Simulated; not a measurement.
# Au(100) / 2 layers LiH / Au(100): current against voltage

Aim: the current through Au(100) / 2 layers LiH / Au(100) against voltage, with the density solved under bias.

Calculated with an electronic-structure code; plane-wave DFT, PBE+D3(BJ), PAW files; relaxation of a short slab with its lowest layers held; PAW set soft_1, in the first sound run; inputs show where later runs differ.

## 1. Starting point

The cell holds 12 atoms: 8 Au, 2 H and 2 Li. Cell: a = 2.884 Å, b = 2.884 Å, c = 35.079 Å, α = 90.0°, β = 90.0°, γ = 90.0°. It derives from LiH and Au. Vacuum lies along c.

## 2. Relaxation of a short slab

The distances at the junction aren't known in advance. A short slab of four layers a side finds them cheaply; its lowest layers are held. D3(BJ) dispersion is added in case the barrier binds weakly; it also acts between the metal's atoms, where it tends to overbind.

File input.yaml:

```yaml
crystal:
  lattice:
    - [2.8837582304, 0.0, 0.0]
    - [0.0, 2.8837582304, 0.0]
    - [0.0, 0.0, 35.0786277662]
  atoms:
    - { symbol: Au, position: [0.5, 0.5, 0.1710443191] }
    - { symbol: Au, position: [0.0, 0.0, 0.2291744436] }
    - { symbol: Au, position: [0.5, 0.5, 0.2873045681] }
    - { symbol: Au, position: [0.0, 0.0, 0.3454346926] }
    - { symbol: H, position: [0.0, 0.0, 0.4281061135] }
    - { symbol: Li, position: [0.5, 0.5, 0.4281061135] }
    - { symbol: H, position: [0.5, 0.5, 0.486371727] }
    - { symbol: Li, position: [0.0, 0.0, 0.486371727] }
    - { symbol: Au, position: [0.5, 0.5, 0.5690431478] }
    - { symbol: Au, position: [0.0, 0.0, 0.6271732724] }
    - { symbol: Au, position: [0.5, 0.5, 0.6853033969] }
    - { symbol: Au, position: [0.0, 0.0, 0.7434335214] }
kpoints:
  mp_grid: { grid: [9, 9, 1] }
hamiltonian:
  xc: pbe
  dispersion: d3bj
  pseudopotentials: { kind: paw, paw: { folder: soft_1 } }
scf:
  occupations: { method: fermi_dirac, width: 0.1 }
relax:
  f_tol: 0.03
  max_steps: 80
  constraints: [{ sites: [0, 1] }]
output:
  write_potential: true
  write_density: true
  volumetric_format: npy
```

Launch:

```sh
dft run input.yaml --threads 4 --pin off --max-ram 15360MiB --backend cpu --events-out ev --progress --plain --runs-dir out
```

Numbers of over 12 decimals in the logs are rounded to 6 here.

The program printed:

```text
Warning: crystal.symmetry: narrowed to the stabiliser of the relax constraints — unitary ops 16 → 8; lowered at sites 0, 1, 10, 11 (the operations that carried what is held of a site onto what its image site leaves free; the constrained walk keeps no symmetry that its constraints do not admit)
Engine: dft, aarch64-unknown-linux-gnu
Pseudopotentials: kind: paw
Pseudopotential: Au, paw, valence charge 19, recommended cutoff 420 eV (normal), soft_1/Au.paw
Pseudopotential: H, paw, valence charge 1, recommended cutoff 420 eV (normal), soft_1/H.paw
Pseudopotential: Li, paw, valence charge 3, recommended cutoff 420 eV (normal), soft_1/Li.paw
Functional definition: PBE
  parameter kappa = 0.804
  parameter beta = 0.066725
  exchange = pbe_x(kappa = kappa, mu = beta*pi^2/3)
  correlation = pbe_c(beta = beta)
Crystal: 12 atoms, lattice volume = 291.716 Å³
Basis set: ecut = 420 eV, 5665 PW (Γ), exchange–correlation on 40×40×480 points (8 copies of the dense FFT grid, shifted against one another)
Bands: 96, of which v1, the nominal top of the filled ones, is band 80 counted from 1 (79 counted from 0)
Symmetry: 8 space group operations
k-points: 15 of 81
Non-local potential: Au, projectors of the file, l = 0: 3, l = 1: 2, l = 2: 2, l = 3: 1
Non-local potential: H, projectors of the file, l = 0: 2, l = 1: 1
Non-local potential: Li, projectors of the file, l = 0: 3, l = 1: 2, l = 2: 1
PAW form: soft (Blöchl's): semilocal exchange-correlation on the pseudo side does not see the compensation charge
PAW one-centre angular grid: Au, 590 points (default); XC on 64 Gauss nodes
PAW one-centre angular grid: H, 110 points (default); XC on 64 Gauss nodes
PAW one-centre angular grid: Li, 110 points (default); XC on 96 Gauss nodes
Initial density: superposition of atomic densities (neutral atoms: chi_scale 0, normalization atom)
Initial wavefunctions: pseudopotential atomic-orbital guess
Functional: x = pbe(κ = 0.804, μ = 0.219515), c = pbe(β = 0.066725)
SCF iter   1: F=—  HF=-105660.680593 eV  |F-HF|=—  |Δ(HF+E_count)|=         —  Δρ=6.08e-2  dr2=6.91e1  ethr=3.10e-3  ⟨swp⟩=7.6  Hψ=6067  notcnv=0  defer=22
preconditioner: auto → LDOS  [metal: Δε(μ)=0.008 eV  Ē_g=7.466 eV  σ=0.100 eV  W_gap=0.02  n_scr=78 (ndim 8)  ℏωp=20.9 eV  f_vac=0.341  D(μ)=5.12/eV (n_scr^D=18)  β→1.0]
SCF iter   2: F=—  HF=-105657.564198 eV  |F-HF|=—  |Δ(HF+E_count)|=    3.12e0  Δρ=4.04e-2  dr2=9.72e0  ethr=3.10e-3  ⟨swp⟩=3.1  Hψ=3031  notcnv=0  defer=64
SCF iter   3: F=—  HF=-105656.128543 eV  |F-HF|=—  |Δ(HF+E_count)|=    1.44e0  Δρ=2.61e-2  dr2=2.61e0  ethr=3.10e-3  ⟨swp⟩=2.7  Hψ=2928  notcnv=0  defer=73
SCF iter   4: F=—  HF=-105655.465740 eV  |F-HF|=—  |Δ(HF+E_count)|=   6.63e-1  Δρ=3.14e-3  dr2=3.75e-1  ethr=1.63e-3  ⟨swp⟩=2.1  Hψ=2480  notcnv=0  defer=82
SCF iter   5: F=—  HF=-105655.434515 eV  |F-HF|=—  |Δ(HF+E_count)|=   3.12e-2  Δρ=2.26e-3  dr2=4.15e-2  ethr=2.35e-4  ⟨swp⟩=2.7  Hψ=2131  notcnv=0  defer=82
SCF iter   6: F=—  HF=-105655.428637 eV  |F-HF|=—  |Δ(HF+E_count)|=   5.88e-3  Δρ=8.19e-4  dr2=2.82e-2  ethr=2.59e-5  ⟨swp⟩=2.0  Hψ=2391  notcnv=0  defer=87
SCF iter   7: F=—  HF=-105655.426237 eV  |F-HF|=—  |Δ(HF+E_count)|=   2.40e-3  Δρ=1.99e-4  dr2=8.98e-4  ethr=1.76e-5  ⟨swp⟩=1.9  Hψ=1405  notcnv=0  defer=87
SCF iter   8: F=—  HF=-105655.426032 eV  |F-HF|=—  |Δ(HF+E_count)|=   2.04e-4  Δρ=6.57e-5  dr2=5.00e-5  ethr=5.61e-7  ⟨swp⟩=2.0  Hψ=2081  notcnv=0  defer=86
SCF iter   9: F=-105655.426037 eV  HF=-105655.426043 eV  |F-HF|=5.93e-6  |Δ(HF+E_count)|=   1.06e-5  Δρ=2.93e-5  dr2=6.98e-6  ethr=1.41e-8  ⟨swp⟩=12.1  Hψ=13208  notcnv=0
SCF 1 converged in 9 iterations: F = -105655.426037 eV  dr2 = 6.98e-6
  greatest PAW one-centre occupation: 1.000 electrons in one spin orbital (limit 2), on the Au atom at site 3 (counted from 0), in its partial waves of l = 0
relax step   1: F+E_penalty+E_count = -105655.42603687 eV  Δ(F+E_penalty+E_count) = +0.000e0 eV  max|allowed force component| = 5.706e-1 eV/Å  Δτ_max = 0.0000 Å  (9 SCF iters, dr2 threshold 2.25e-5 eV, accepted)
Initial density: handed on by an earlier stage of this run
Initial wavefunctions: those handed on with the density
iter 1 solved again at ethr=1.30e-4 eV; its pass at ethr=3.10e-3 eV (dr2=2.08e-1 eV) is discarded
SCF iter   1: F=—  HF=-105655.639438 eV  |F-HF|=—  |Δ(HF+E_count)|=         —  Δρ=5.92e-3  dr2=2.18e-1  ethr=1.30e-4  ⟨swp⟩=1.3  Hψ=5232  notcnv=0  defer=91
preconditioner: auto → LDOS  [metal: Δε(μ)=0.064 eV  Ē_g=8.658 eV  σ=0.100 eV  W_gap=0.16  n_scr=78 (ndim 8)  ℏωp=20.9 eV  f_vac=0.338  D(μ)=2.46/eV (n_scr^D=12)  β→1.0]
SCF iter   2: F=—  HF=-105655.628709 eV  |F-HF|=—  |Δ(HF+E_count)|=   1.07e-2  Δρ=3.75e-3  dr2=1.02e-1  ethr=1.30e-4  ⟨swp⟩=2.1  Hψ=2393  notcnv=0  defer=91
SCF iter   3: F=—  HF=-105655.607314 eV  |F-HF|=—  |Δ(HF+E_count)|=   2.14e-2  Δρ=1.15e-3  dr2=8.39e-3  ethr=6.40e-5  ⟨swp⟩=2.0  Hψ=2521  notcnv=0  defer=94
SCF iter   4: F=—  HF=-105655.605505 eV  |F-HF|=—  |Δ(HF+E_count)|=   1.81e-3  Δρ=2.49e-4  dr2=2.25e-4  ethr=5.24e-6  ⟨swp⟩=2.5  Hψ=2244  notcnv=0  defer=94
SCF iter   5: F=-105655.605475 eV  HF=-105655.605473 eV  |F-HF|=1.90e-6  |Δ(HF+E_count)|=   3.25e-5  Δρ=5.52e-5  dr2=1.01e-5  ethr=1.27e-8  ⟨swp⟩=10.5  Hψ=12897  notcnv=0
SCF 2 converged in 5 iterations: F = -105655.605475 eV  dr2 = 1.01e-5
  greatest PAW one-centre occupation: 1.000 electrons in one spin orbital (limit 2), on the Au atom at site 8 (counted from 0), in its partial waves of l = 0
relax step   2: F+E_penalty+E_count = -105655.60547486 eV  Δ(F+E_penalty+E_count) = -1.794e-1 eV  max|allowed force component| = 2.179e-1 eV/Å  Δτ_max = 0.1947 Å  (5 SCF iters, dr2 threshold 2.03e-5 eV, accepted)
SCF iter   1: F=—  HF=-105655.817891 eV  |F-HF|=—  |Δ(HF+E_count)|=         —  Δρ=7.47e-3  dr2=5.11e-1  ethr=1.84e-3  ⟨swp⟩=4.9  Hψ=4174  notcnv=0  defer=81
preconditioner: auto → LDOS  [metal: Δε(μ)=0.150 eV  Ē_g=8.604 eV  σ=0.100 eV  W_gap=0.36  n_scr=78 (ndim 8)  ℏωp=20.9 eV  f_vac=0.341  D(μ)=2.23/eV (n_scr^D=12)  β→1.0]
SCF iter   2: F=—  HF=-105655.770311 eV  |F-HF|=—  |Δ(HF+E_count)|=   4.76e-2  Δρ=4.27e-3  dr2=9.86e-2  ethr=3.20e-4  ⟨swp⟩=2.0  Hψ=2502  notcnv=0  defer=93
SCF iter   3: F=—  HF=-105655.749041 eV  |F-HF|=—  |Δ(HF+E_count)|=   2.13e-2  Δρ=1.60e-3  dr2=1.14e-2  ethr=6.16e-5  ⟨swp⟩=2.0  Hψ=2521  notcnv=0  defer=93
SCF iter   4: F=—  HF=-105655.746429 eV  |F-HF|=—  |Δ(HF+E_count)|=   2.61e-3  Δρ=3.14e-4  dr2=4.57e-4  ethr=7.10e-6  ⟨swp⟩=2.3  Hψ=2212  notcnv=0  defer=93
SCF iter   5: F=—  HF=-105655.746203 eV  |F-HF|=—  |Δ(HF+E_count)|=   2.26e-4  Δρ=6.65e-5  dr2=1.20e-5  ethr=2.86e-7  ⟨swp⟩=2.9  Hψ=2291  notcnv=0  defer=92
SCF iter   6: F=—  HF=-105655.746214 eV  |F-HF|=—  |Δ(HF+E_count)|=   1.12e-5  Δρ=2.93e-5  dr2=4.20e-6  ethr=1.85e-9  ⟨swp⟩=11.5  Hψ=13014  notcnv=0
SCF iter   7: F=-105655.746215 eV  HF=-105655.746215 eV  |F-HF|=5.47e-9  |Δ(HF+E_count)|=   7.23e-7  Δρ=9.08e-6  dr2=4.50e-7  ethr=1.85e-9  ⟨swp⟩=10.6  Hψ=10731  notcnv=0
SCF 3 converged in 7 iterations: F = -105655.746215 eV  dr2 = 4.50e-7
relax step   3: F+E_penalty+E_count = -105655.74621476 eV  Δ(F+E_penalty+E_count) = -1.407e-1 eV  max|allowed force component| = 1.946e-1 eV/Å  Δτ_max = 0.1951 Å  (7 SCF iters, dr2 threshold 2.97e-6 eV, accepted)
[... from here on, the SCF cycles and remarks between the steps are left out ...]
relax step   4: F+E_penalty+E_count = -105655.89845376 eV  Δ(F+E_penalty+E_count) = -1.522e-1 eV  max|allowed force component| = 2.429e-1 eV/Å  Δτ_max = 0.1950 Å  (7 SCF iters, dr2 threshold 5.53e-6 eV, accepted)
relax step   5: F+E_penalty+E_count = -105656.04923149 eV  Δ(F+E_penalty+E_count) = -1.508e-1 eV  max|allowed force component| = 2.188e-1 eV/Å  Δτ_max = 0.1951 Å  (6 SCF iters, dr2 threshold 4.71e-5 eV, accepted)
relax step   6: F+E_penalty+E_count = -105656.16199594 eV  Δ(F+E_penalty+E_count) = -1.128e-1 eV  max|allowed force component| = 2.722e-1 eV/Å  Δτ_max = 0.1906 Å  (6 SCF iters, dr2 threshold 3.88e-5 eV, accepted)
relax step   7: F+E_penalty+E_count = -105656.25841508 eV  Δ(F+E_penalty+E_count) = -9.642e-2 eV  max|allowed force component| = 4.273e-1 eV/Å  Δτ_max = 0.1952 Å  (6 SCF iters, dr2 threshold 6.01e-5 eV, accepted)
relax step   8: F+E_penalty+E_count = -105656.30781396 eV  Δ(F+E_penalty+E_count) = -4.940e-2 eV  max|allowed force component| = 3.959e-1 eV/Å  Δτ_max = 0.1919 Å  (6 SCF iters, dr2 threshold 1.00e-4 eV, accepted)
relax step   9: F+E_penalty+E_count = -105656.36768584 eV  Δ(F+E_penalty+E_count) = -5.987e-2 eV  max|allowed force component| = 2.522e-1 eV/Å  Δτ_max = 0.2000 Å  (6 SCF iters, dr2 threshold 1.00e-4 eV, accepted)
relax step  10: F+E_penalty+E_count = -105656.42207592 eV  Δ(F+E_penalty+E_count) = -5.439e-2 eV  max|allowed force component| = 1.013e-1 eV/Å  Δτ_max = 0.1945 Å  (6 SCF iters, dr2 threshold 2.58e-5 eV, accepted)
relax step  11: F+E_penalty+E_count = -105656.47260672 eV  Δ(F+E_penalty+E_count) = -5.053e-2 eV  max|allowed force component| = 9.676e-2 eV/Å  Δτ_max = 0.1928 Å  (7 SCF iters, dr2 threshold 1.65e-6 eV, accepted)
relax step  12: F+E_penalty+E_count = -105656.52269876 eV  Δ(F+E_penalty+E_count) = -5.009e-2 eV  max|allowed force component| = 9.366e-2 eV/Å  Δτ_max = 0.1966 Å  (7 SCF iters, dr2 threshold 1.51e-6 eV, accepted)
relax step  13: F+E_penalty+E_count = -105656.55676464 eV  Δ(F+E_penalty+E_count) = -3.407e-2 eV  max|allowed force component| = 1.115e-1 eV/Å  Δτ_max = 0.1926 Å  (6 SCF iters, dr2 threshold 8.01e-6 eV, accepted)
relax step  14: F+E_penalty+E_count = -105656.57820573 eV  Δ(F+E_penalty+E_count) = -2.144e-2 eV  max|allowed force component| = 6.649e-2 eV/Å  Δτ_max = 0.1937 Å  (7 SCF iters, dr2 threshold 1.16e-5 eV, accepted)
relax step  15: F+E_penalty+E_count = -105656.57878381 eV  Δ(F+E_penalty+E_count) = -5.781e-4 eV  max|allowed force component| = 7.994e-2 eV/Å  Δτ_max = 0.1573 Å  (7 SCF iters, dr2 threshold 1.57e-6 eV, accepted)
relax step  16: F+E_penalty+E_count = -105656.58161881 eV  Δ(F+E_penalty+E_count) = -2.835e-3 eV  max|allowed force component| = 8.548e-3 eV/Å  Δτ_max = 0.0474 Å  (6 SCF iters, dr2 threshold 2.27e-6 eV, accepted)
iter 1 solved again at ethr=2.15e-10 eV; its pass at ethr=3.10e-3 eV (dr2=3.44e-7 eV) is discarded
SCF iter   1: F=—  HF=-105656.581540 eV  |F-HF|=—  |Δ(HF+E_count)|=         —  Δρ=7.80e-6  dr2=3.44e-7  ethr=2.15e-10  ⟨swp⟩=1.0  Hψ=3453  notcnv=0  defer=93
preconditioner: auto → LDOS  [metal: Δε(μ)=0.081 eV  Ē_g=9.012 eV  σ=0.100 eV  W_gap=0.20  n_scr=78 (ndim 8)  ℏωp=20.9 eV  f_vac=0.398  D(μ)=2.79/eV (n_scr^D=14)  β→1.0]
SCF iter   2: F=—  HF=-105656.581619 eV  |F-HF|=—  |Δ(HF+E_count)|=   7.91e-5  Δρ=5.85e-6  dr2=1.61e-7  ethr=2.15e-10  ⟨swp⟩=2.1  Hψ=2426  notcnv=0  defer=93
SCF iter   3: F=-105656.581619 eV  HF=-105656.581619 eV  |F-HF|=2.62e-10  |Δ(HF+E_count)|=   2.69e-8  Δρ=1.05e-6  dr2=5.58e-9  ethr=6.25e-11  ⟨swp⟩=10.1  Hψ=9883  notcnv=0
SCF 17 converged in 3 iterations: F = -105656.581619 eV  dr2 = 5.58e-9
relax step  17: F+E_penalty+E_count = -105656.58161904 eV  Δ(F+E_penalty+E_count) = -2.359e-7 eV  max|allowed force component| = 8.589e-3 eV/Å  Δτ_max = 0.0000 Å  (3 SCF iters, accepted)
NSCF: frozen V_eff on 15 k-points
the band table was solved once a step of the walk had ended and its energy, with any forces and stress, was formed, with the checks that follow a solve (7363 applications of the Hamiltonian). They found nothing against the state; the energy, forces and stress were not computed again (output.eigenvalues in the input reference)
WARN: The output density's exchange-correlation potential varies sharply where the density is thin. Do not read a vacuum level from v_tot or v_xc, or from such a field of the output density. On a cell that repeats whose density bears no net charge and no dipole along the vacuum's axis use v_es (v_loc + v_h of the components); under efield.dipole_correction with no amplitude use v_es + v_field, which holds any externa [...]
SCF converged after 3 iterations
Free energy (F): -105656.581619 eV
Harris-Foulkes:  -105656.581619 eV  (|F-HF|=2.62e-10)
Internal energy: -105656.493369 eV  (E = F + TS)
E sigma→0 (E₀):  -105656.537494 eV
Entropy (-TS):   -0.088250 eV (-7.354 meV/atom)
Fermi energy:    7.724634 eV
--- Per-component energies (eV) ---
  E_band       = -3739.336030
  E_kinetic    = 4685.461595
  E_local      = -269880.109483  (includes V_loc(G=0)·N_el)
  E_nonlocal   = 745.655639
  E_hartree    = 133027.398188
  E_xc         = -1758.428754
  E_vxc        = -2138.177546  (∫ρ·V_xc dr)
  E_paw        = -77902.657789  (= ΣΔE_a)
  E_vpaw       = -3206.987196  (= ΣTr[D̂ρ^β])
  E_aug_tail   = 0.012058  (compensation charges beyond the density's cutoff)
  E_ewald      = 105431.357334
  E_disp       = -5.182157  (pairwise vdW)
  E_smearing   = -0.088250  (= −TS)
  E_closure    = 0.000000  (closes the sum)
  Σ components = -105656.581619   (vs F -105656.581619, Δ=0.00e0)
--- Forces (eV/Å), atoms counted from 1 ---
  atom   1  Au     0.00000000     0.00000000    -0.14245134
  atom   2  Au    -0.00000000     0.00000000     0.12391750
  atom   3  Au     0.00000000     0.00000000     0.00488350
  atom   4  Au    -0.00000000     0.00000000    -0.00214812
  atom   5  H      0.00000000     0.00000000     0.00224688
  atom   6  Li     0.00000000     0.00000000    -0.00098303
  atom   7  H     -0.00000000     0.00000000     0.00858935
  atom   8  Li     0.00000000     0.00000000     0.00082214
  atom   9  Au    -0.00000000     0.00000000     0.00201039
  atom  10  Au     0.00000000     0.00000000    -0.00112579
  atom  11  Au     0.00000000     0.00000000    -0.00100167
  atom  12  Au    -0.00000000     0.00000000     0.00523048
  max |Σ_I F_I| component: 9.69e-6 eV/Å
--- Band table (eV; the first three rows and the last of 15) ---
  k-point 0: bands = [... 76 lower, 5.8921, 5.8921, 5.8981, 5.8981, 5.9070, 5.9256, 7.3729, 8.2950, ... 12 higher]
  k-point 1: bands = [... 76 lower, 5.7698, 5.7828, 5.8854, 5.9583, 5.9636, 6.3643, 7.8009, 8.8834, ... 12 higher]
  k-point 2: bands = [... 76 lower, 5.6587, 5.6648, 5.9363, 5.9364, 6.4736, 7.1789, 8.7118, 9.8318, ... 12 higher]
  k-point 14: bands = [... 76 lower, 8.5381, 8.6240, 9.0937, 9.8177, 10.1507, 10.4390, 10.9798, 11.2887, ... 12 higher]
--- Relaxed structure (17 steps of the walk, 17 accepted, 0 SCFs on fresh bases) ---
  F+E_penalty+E_count = -105656.58161904 eV   max|allowed force component| = 8.589e-3 eV/Å
  atoms:
    - { symbol: Au, position: [0.5, 0.5, 0.171044] }
    - { symbol: Au, position: [0.0, 0.0, 0.229174] }
    - { symbol: Au, position: [0.5, 0.5, 0.288411] }
    - { symbol: Au, position: [0, 0.0, 0.347881] }
    - { symbol: H, position: [0, 0.0, 0.400947] }
    - { symbol: Li, position: [0.5, 0.5, 0.398036] }
    - { symbol: H, position: [0.5, 0.5, 0.453936] }
    - { symbol: Li, position: [0, 0.0, 0.456957] }
    - { symbol: Au, position: [0.5, 0.5, 0.507153] }
    - { symbol: Au, position: [0, 0.0, 0.566681] }
    - { symbol: Au, position: [0.5, 0.5, 0.625978] }
    - { symbol: Au, position: [0, 0.0, 0.685022] }
```

Wall time 3.1 min (4 threads of Arm Neoverse V1, shared host); peak memory 0.98 GiB.

Step by step:

```csv
step,energy less that of the first step (eV),largest force component (eV/Å)
1,0.0000,0.5706
2,-0.1794,0.2179
3,-0.3202,0.1946
4,-0.4724,0.2429
5,-0.6232,0.2188
6,-0.7360,0.2722
7,-0.8324,0.4273
8,-0.8818,0.3959
9,-0.9416,0.2522
10,-0.9960,0.1013
11,-1.0466,0.0968
12,-1.0967,0.0937
13,-1.1307,0.1115
14,-1.1522,0.0665
15,-1.1527,0.0799
16,-1.1556,0.0085
17,-1.1556,0.0086
```

The atoms that moved most (Å):

```csv
atom,dx,dy,dz,length
Au9,0.000,0.000,-2.171,2.171
Au10,0.000,0.000,-2.122,2.122
Au11,0.000,0.000,-2.081,2.081
Au12,0.000,0.000,-2.049,2.049
H7,0.000,0.000,-1.138,1.138
Li6,0.000,0.000,-1.055,1.055
Li8,0.000,0.000,-1.032,1.032
H5,0.000,0.000,-0.953,0.953
```

Numbers from this step:

```yaml
free_energy: -105656.5816 eV
energy_at_zero_smearing: -105656.5375 eV
fermi_energy: 7.725 eV
```

One spacing between layers goes from 2.90 Å at the start to 1.76 Å. The largest force component on a free atom ends at 0.0086 eV/Å, under the tolerance of 0.03, after 17 steps.

[end of part 1 of 2]

[Logs are printed without paths, hosts, clocks, repeated set-up lines and the standing remarks that a program may print on its own settings, such as how far it seeks lower states.]

[Hosts, paths, dates, database ids (printed as entryN), source tags and the programs' standing remarks are cut or masked in the printed files.]
